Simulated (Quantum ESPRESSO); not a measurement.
# GaN: band edges, effective masses and transport, part 3 of 5

How do electrons and holes move in GaN? Find the band edges, their curvature and the transport coefficients against doping.

Quantum ESPRESSO 7.5; DFT PBEsol, scalar-relativistic, plane waves, GBRV ultrasoft pseudopotentials.

So far, gap on the ground-state mesh (eV): step 2 (a first look on a coarse mesh) 1.71; step 3 (relaxing the structure) 1.73. The relaxed cell has a = 4.496 Å (conventional setting).

**4. Ground state**

The self-consistent density of the unstrained cell, on which its band runs build.

File scf.in:

```
&CONTROL
  calculation = 'scf'
  prefix      = 'x'
  outdir      = './tmp'
  pseudo_dir  = './pseudo'
  tprnfor     = .true.
  tstress     = .true.
/
&SYSTEM
  ibrav       = 0
  nat         = 2
  ntyp        = 2
  ecutwfc     = 45.0
  ecutrho     = 270.0
  occupations = 'fixed'
  nbnd        = 14
/
&ELECTRONS
  conv_thr         = 1.0d-12
  mixing_beta      = 0.7
  electron_maxstep = 100
/
ATOMIC_SPECIES
 Ga     69.7230  Ga.upf
 N      14.0070  N.upf
CELL_PARAMETERS angstrom
     0.000000000    2.247900438    2.247900438
     2.247900438    0.000000000    2.247900438
     2.247900438    2.247900438    0.000000000
ATOMIC_POSITIONS crystal
 Ga     0.000000000   0.000000000   0.000000000
 N      0.250000000   0.250000000   0.250000000
K_POINTS automatic
 10 10 10 0 0 0
```

Command:

```console
> OMP_NUM_THREADS=1 mpirun -n 8 pw.x -nk 8 -in scf.in > scf.out
```

Output:

```text
[banner, memory and clock lines left out]
Program PWSCF v.7.5

     Message from routine setup:
     using ibrav=0 with symmetry is DISCOURAGED, use correct ibrav instead

     G-vector sticks info

     bravais-lattice index     =            0
     lattice parameter (alat)  =       6.0075  a.u.
     unit-cell volume          =     153.3055 (a.u.)^3
     number of atoms/cell      =            2
     number of atomic types    =            2
     number of electrons       =        24.00
     number of Kohn-Sham states=           14
     kinetic-energy cutoff     =      45.0000  Ry
     charge density cutoff     =     270.0000  Ry
     scf convergence threshold =      1.0E-12
     mixing beta               =       0.7000
     number of iterations used =            8  plain     mixing
     Exchange-correlation= SLA  PW   PSX  PSC
                           (   1   4  10   8   0   0   0)

     celldm(1)=   6.007461  celldm(2)=   0.000000  celldm(3)=   0.000000
     celldm(4)=   0.000000  celldm(5)=   0.000000  celldm(6)=   0.000000

     crystal axes: (cart. coord. in units of alat)
               a(1) = (   0.000000   0.707107   0.707107 )
               a(2) = (   0.707107   0.000000   0.707107 )
               a(3) = (   0.707107   0.707107   0.000000 )

     reciprocal axes: (cart. coord. in units 2 pi/alat)
               b(1) = ( -0.707107  0.707107  0.707107 )
               b(2) = (  0.707107 -0.707107  0.707107 )
               b(3) = (  0.707107  0.707107 -0.707107 )

     PseudoPot. # 1 for Ga read from file:
     ./pseudo/Ga.upf
     Pseudo is Ultrasoft + core correction, Zval = 19.0
     Using radial grid of  871 points,  6 beta functions with:
                l(1) =   0
                l(2) =   0
                l(3) =   1
                l(4) =   1
                l(5) =   2
                l(6) =   2
     Q(r) pseudized with  8 coefficients,  rinner =    1.250   1.250   1.250
                                                       1.250   1.250

     PseudoPot. # 2 for N  read from file:
     ./pseudo/N.upf
     Pseudo is Ultrasoft + core correction, Zval =  5.0
     Using radial grid of  729 points,  4 beta functions with:
                l(1) =   0
                l(2) =   0
                l(3) =   1
                l(4) =   1
     Q(r) pseudized with  8 coefficients,  rinner =    0.900   0.900   0.900

     atomic species   valence    mass     pseudopotential
     Ga               19.00    69.72300     Ga( 1.00)
     N                 5.00    14.00700     N ( 1.00)

     24 Sym. Ops. (no inversion) found

   Cartesian axes

     site n.     atom                  positions (alat units)
         1        Ga     tau(   1) = (   0.0000000   0.0000000   0.0000000  )
         2        N      tau(   2) = (   0.3535534   0.3535534   0.3535534  )

     number of k points=    47
                       cart. coord. in units 2pi/alat
        k(    1) = (   0.0000000   0.0000000   0.0000000), wk =   0.0020000
        k(    2) = (   0.0707107   0.0707107  -0.0707107), wk =   0.0160000
        k(    3) = (   0.1414214   0.1414214  -0.1414214), wk =   0.0160000
        k(    4) = (   0.2121320   0.2121320  -0.2121320), wk =   0.0160000
        k(    5) = (   0.2828427   0.2828427  -0.2828427), wk =   0.0160000
        k(    6) = (  -0.3535534  -0.3535534   0.3535534), wk =   0.0080000
        k(    7) = (   0.1414214  -0.0000000   0.0000000), wk =   0.0120000
        k(    8) = (   0.2121320   0.0707107  -0.0707107), wk =   0.0480000
        k(    9) = (   0.2828427   0.1414214  -0.1414214), wk =   0.0480000
        k(   10) = (   0.3535534   0.2121320  -0.2121320), wk =   0.0480000
        k(   11) = (  -0.2828427  -0.4242641   0.4242641), wk =   0.0480000
        k(   12) = (  -0.2121320  -0.3535534   0.3535534), wk =   0.0480000
        k(   13) = (  -0.1414214  -0.2828427   0.2828427), wk =   0.0480000
        k(   14) = (  -0.0707107  -0.2121320   0.2121320), wk =   0.0480000
        k(   15) = (   0.0000000  -0.1414214   0.1414214), wk =   0.0240000
        k(   16) = (   0.2828427  -0.0000000   0.0000000), wk =   0.0120000
[...]
k(   40) = (   0.0000000  -0.2828427   0.4242641), wk =   0.0480000
        k(   41) = (  -0.1414214  -0.5656854   0.7071068), wk =   0.0480000
        k(   42) = (  -0.0707107  -0.4949747   0.6363961), wk =   0.0960000
        k(   43) = (   0.0000000  -0.4242641   0.5656854), wk =   0.0480000
        k(   44) = (  -0.7071068   0.1414214   0.0000000), wk =   0.0240000
        k(   45) = (  -0.1414214  -0.4242641   0.7071068), wk =   0.0480000
        k(   46) = (  -0.0707107  -0.3535534   0.6363961), wk =   0.0480000
        k(   47) = (  -0.7071068   0.2828427   0.0000000), wk =   0.0240000

     Dense  grid:    11575 G-vectors     FFT dimensions: (  32,  32,  32)

     Smooth grid:     6231 G-vectors     FFT dimensions: (  25,  25,  25)

     Check: negative core charge=   -0.000001

     Initial potential from superposition of free atoms

     starting charge      23.0000, renormalised to      24.0000
     Starting wfcs are   16 randomized atomic wfcs

     per-process dynamical memory:    15.0 Mb

     Self-consistent Calculation

     iteration #  1     ecut=    45.00 Ry     beta= 0.70
     Davidson diagonalization with overlap
     ethr =  1.00E-02,  avg # of iterations =  2.3

     total energy              =    -432.04903833 Ry
     estimated scf accuracy    <       5.15873904 Ry

     iteration #  2     ecut=    45.00 Ry     beta= 0.70
     Davidson diagonalization with overlap
     ethr =  1.00E-02,  avg # of iterations =  3.0

     total energy              =    -434.45248164 Ry
     estimated scf accuracy    <       5.00783827 Ry

     iteration #  3     ecut=    45.00 Ry     beta= 0.70
     Davidson diagonalization with overlap
     ethr =  1.00E-02,  avg # of iterations =  2.0

     total energy              =    -435.17123773 Ry
     estimated scf accuracy    <       0.23367258 Ry

     iteration #  4     ecut=    45.00 Ry     beta= 0.70
     Davidson diagonalization with overlap
     ethr =  9.74E-04,  avg # of iterations =  2.0

     total energy              =    -435.15564538 Ry
     estimated scf accuracy    <       0.05457544 Ry

     iteration #  5     ecut=    45.00 Ry     beta= 0.70
     Davidson diagonalization with overlap
     ethr =  2.27E-04,  avg # of iterations =  2.0

     total energy              =    -435.16876100 Ry
     estimated scf accuracy    <       0.00039087 Ry

     iteration #  6     ecut=    45.00 Ry     beta= 0.70
     Davidson diagonalization with overlap
     ethr =  1.63E-06,  avg # of iterations =  4.6

[...]
iteration # 13     ecut=    45.00 Ry     beta= 0.70
     Davidson diagonalization with overlap
     ethr =  1.00E-13,  avg # of iterations =  2.0

     End of self-consistent calculation

          k = 0.0000 0.0000 0.0000 (   749 PWs)   bands (ev):

   -81.6765 -81.6765 -81.6765  -5.1748  -2.6008  -2.6008  -2.6008  -2.2661
    -2.2661  10.8184  10.8184  10.8184  12.5506  21.0766

          k = 0.0707 0.0707-0.0707 (   785 PWs)   bands (ev):

   -81.6778 -81.6773 -81.6773  -5.0598  -2.5867  -2.5867  -2.5637  -2.2676
    -2.2676   9.7128  10.7092  10.7092  13.4052  20.5688

          k = 0.1414 0.1414-0.1414 (   794 PWs)   bands (ev):

   -81.6785 -81.6776 -81.6776  -4.7680  -2.5539  -2.5539  -2.4054  -2.2665
    -2.2665   7.8832  10.4411  10.4411  14.4772  19.7828

          k = 0.2121 0.2121-0.2121 (   778 PWs)   bands (ev):

   -81.6784 -81.6775 -81.6775  -4.4540  -2.5246  -2.5246  -2.2527  -2.2527
    -2.0097   5.9820  10.1385  10.1385  15.1471  19.4167

          k = 0.2828 0.2828-0.2828 (   778 PWs)   bands (ev):

   -81.6787 -81.6776 -81.6776  -4.2638  -2.5119  -2.5119  -2.2296  -2.2296
    -1.3856   4.3689   9.9122   9.9122  15.3896  19.4301

          k =-0.3536-0.3536 0.3536 (   778 PWs)   bands (ev):

   -81.6787 -81.6777 -81.6777  -4.2085  -2.5096  -2.5096  -2.2180  -2.2180
    -1.0076   3.6549   9.8294   9.8294  15.4307  19.4822

          k = 0.1414-0.0000 0.0000 (   781 PWs)   bands (ev):

   -81.6778 -81.6772 -81.6772  -5.0218  -2.5741  -2.5741  -2.5677  -2.2770
    -2.2586   9.7230  10.4949  10.4949  13.6760  20.2296

          k = 0.2121 0.0707-0.0707 (   791 PWs)   bands (ev):

   -81.6781 -81.6778 -81.6775  -4.7903  -2.5536  -2.5401  -2.4589  -2.2758
    -2.2511   8.3815  10.1519  10.2687  14.5911  19.5476

          k = 0.2828 0.1414-0.1414 (   784 PWs)   bands (ev):

   -81.6781 -81.6778 -81.6777  -4.4879  -2.5269  -2.5066  -2.3194  -2.2382
    -2.0859   6.6174   9.8281   9.9301  15.4058  19.1688

          k = 0.3536 0.2121-0.2121 (   783 PWs)   bands (ev):

   -81.6785 -81.6779 -81.6778  -4.2712  -2.5117  -2.4901  -2.2801  -2.2212
    -1.5167   4.9401   9.5453   9.6359  15.8506  18.9894

          k =-0.2828-0.4243 0.4243 (   781 PWs)   bands (ev):

   -81.6785 -81.6780 -81.6779  -4.1849  -2.5080  -2.4876  -2.2474  -2.2170
    -0.9809   3.8822   9.2494   9.6300  16.0140  18.8580

          k =-0.2121-0.3536 0.3536 (   788 PWs)   bands (ev):

   -81.6788 -81.6781 -81.6779  -4.2019  -2.5071  -2.4914  -2.2364  -2.2363
    -1.1109   4.1215   9.1305   9.8077  16.0285  18.9192

          k =-0.1414-0.2828 0.2828 (   790 PWs)   bands (ev):

   -81.6786 -81.6779 -81.6779  -4.3306  -2.5108  -2.5045  -2.2667  -2.2518
    -1.7217   5.4619   9.2337  10.1151  15.8227  19.1643

          k =-0.0707-0.2121 0.2121 (   792 PWs)   bands (ev):

   -81.6784 -81.6779 -81.6777  -4.5890  -2.5344  -2.5286  -2.3113  -2.2827
    -2.1823   7.1875   9.5707  10.4526  15.2025  19.5027

          k = 0.0000-0.1414 0.1414 (   783 PWs)   bands (ev):

   -81.6781 -81.6773 -81.6772  -4.8859  -2.5698  -2.5593  -2.4917  -2.2787
    -2.2557   8.7655  10.1361  10.6893  14.2233  20.0306

          k = 0.2828-0.0000 0.0000 (   785 PWs)   bands (ev):

   -81.6782 -81.6775 -81.6775  -4.6419  -2.5010  -2.5010  -2.4577  -2.2492
    -2.2387   8.1546   9.7280   9.7280  15.0511  18.7332

          k = 0.3536 0.0707-0.0707 (   792 PWs)   bands (ev):

[...]
k = 0.4243 0.1414-0.1414 (   797 PWs)   bands (ev):

[...]
k =-0.2121-0.4950 0.4950 (   782 PWs)   bands (ev):

[...]
k =-0.1414-0.4243 0.4243 (   775 PWs)   bands (ev):

[...]
k =-0.0707-0.3536 0.3536 (   783 PWs)   bands (ev):

[...]
k = 0.0000-0.2828 0.2828 (   789 PWs)   bands (ev):

[...]
k = 0.4243 0.0000-0.0000 (   801 PWs)   bands (ev):

[...]
k = 0.4950 0.0707-0.0707 (   781 PWs)   bands (ev):

[...]
k =-0.1414-0.5657 0.5657 (   773 PWs)   bands (ev):

[...]
k =-0.0707-0.4950 0.4950 (   779 PWs)   bands (ev):

[...]
k =-0.0000-0.4243 0.4243 (   780 PWs)   bands (ev):

[...]
k = 0.5657-0.0000 0.0000 (   789 PWs)   bands (ev):

[...]
k =-0.0707-0.6364 0.6364 (   772 PWs)   bands (ev):

[...]
k = 0.0000-0.5657 0.5657 (   774 PWs)   bands (ev):

[...]
k =-0.7071 0.0000 0.0000 (   790 PWs)   bands (ev):

[...]
k = 0.2828 0.1414 0.0000 (   788 PWs)   bands (ev):

[...]
k = 0.3536 0.2121-0.0707 (   784 PWs)   bands (ev):

[...]
k =-0.2828-0.4243 0.5657 (   789 PWs)   bands (ev):

[...]
k =-0.2121-0.3536 0.4950 (   782 PWs)   bands (ev):

[...]
k = 0.4243 0.1414-0.0000 (   786 PWs)   bands (ev):

[...]
k =-0.2121-0.4950 0.6364 (   783 PWs)   bands (ev):

[...]
k =-0.1414-0.4243 0.5657 (   776 PWs)   bands (ev):

[...]
k =-0.0707-0.3536 0.4950 (   776 PWs)   bands (ev):

[...]
k = 0.0000-0.2828 0.4243 (   779 PWs)   bands (ev):

   -81.6785 -81.6779 -81.6778  -4.1683  -2.4860  -2.4406  -2.3160  -2.2465
[...]
k =-0.1414-0.5657 0.7071 (   775 PWs)   bands (ev):

   -81.6784 -81.6781 -81.6779  -4.0688  -2.4773  -2.3709  -2.3131  -2.2037
[...]
k =-0.0707-0.4950 0.6364 (   772 PWs)   bands (ev):

   -81.6782 -81.6781 -81.6779  -4.0361  -2.4731  -2.3792  -2.2955  -2.2195
[...]
k = 0.0000-0.4243 0.5657 (   773 PWs)   bands (ev):

   -81.6782 -81.6780 -81.6780  -4.0421  -2.4752  -2.3853  -2.2944  -2.2452
    -0.3995   4.9211   6.4621   8.3980  16.5748  18.7844

          k =-0.7071 0.1414 0.0000 (   766 PWs)   bands (ev):

   -81.6782 -81.6779 -81.6778  -4.0243  -2.4950  -2.3355  -2.2827  -2.2019
    -0.4692   4.7240   7.6821   7.7197  14.8903  17.9898

          k =-0.1414-0.4243 0.7071 (   770 PWs)   bands (ev):

   -81.6783 -81.6779 -81.6778  -4.0571  -2.4569  -2.4218  -2.2923  -2.2380
    -0.5893   5.0303   7.0089   8.1395  16.8406  18.7651

          k =-0.0707-0.3536 0.6364 (   774 PWs)   bands (ev):

   -81.6783 -81.6781 -81.6780  -4.0362  -2.4611  -2.4111  -2.2748  -2.2509
    -0.3646   4.9320   6.7561   7.8339  17.0462  18.9006

          k =-0.7071 0.2828 0.0000 (   772 PWs)   bands (ev):

   -81.6783 -81.6781 -81.6779  -4.0230  -2.4560  -2.4085  -2.2711  -2.2391
    -0.3012   4.9800   7.1483   7.1656  16.5532  19.0346

     highest occupied, lowest unoccupied level (ev):    10.8184   12.5506

!    total energy              =    -435.16895555 Ry
     estimated scf accuracy    <          3.9E-14 Ry

     The total energy is the sum of the following terms:
     one-electron contribution =    -336.20199795 Ry
     hartree contribution      =     180.75130090 Ry
     xc contribution           =     -53.47502392 Ry
     ewald contribution        =    -226.24323457 Ry

     convergence has been achieved in  13 iterations

     Forces acting on atoms (cartesian axes, Ry/au):

     atom    1 type  1   force =     0.00000000   -0.00000000    0.00000000
     atom    2 type  2   force =    -0.00000000    0.00000000   -0.00000000

     Total force =     0.000000     Total SCF correction =     0.000000

     Computing stress (Cartesian axis) and pressure

          total   stress  (Ry/bohr**3)                   (kbar)     P=       -0.06
  -0.00000039  -0.00000000  -0.00000000           -0.06       -0.00       -0.00
  -0.00000000  -0.00000039   0.00000000           -0.00       -0.06        0.00
  -0.00000000   0.00000000  -0.00000039           -0.00        0.00       -0.06

     XML data file, charge density, pseudopotentials, collected wavefunctions
```

It took 4.1 s on 8 MPI ranks of Arm Neoverse N1, shared host; peak memory 0.08 GiB; 31 s of CPU time.

This step gave:

| Quantity | Value |
| --- | --- |
| pressure | -0.006000 GPa |

At this level the gap is 1.73 eV on the k-mesh of the self-consistent run, which can miss the band edges.

[end of part 3 of 5]

[Launcher and loader lines and one remark on files are left out of these logs.]

[Logs are printed without paths, hosts, clocks, repeated set-up lines and the standing remarks that a program may print on its own settings, such as how far it seeks lower states.]

[Hosts, paths, dates, database ids (printed as entryN), source tags and the programs' standing remarks are cut or masked in the printed files.]
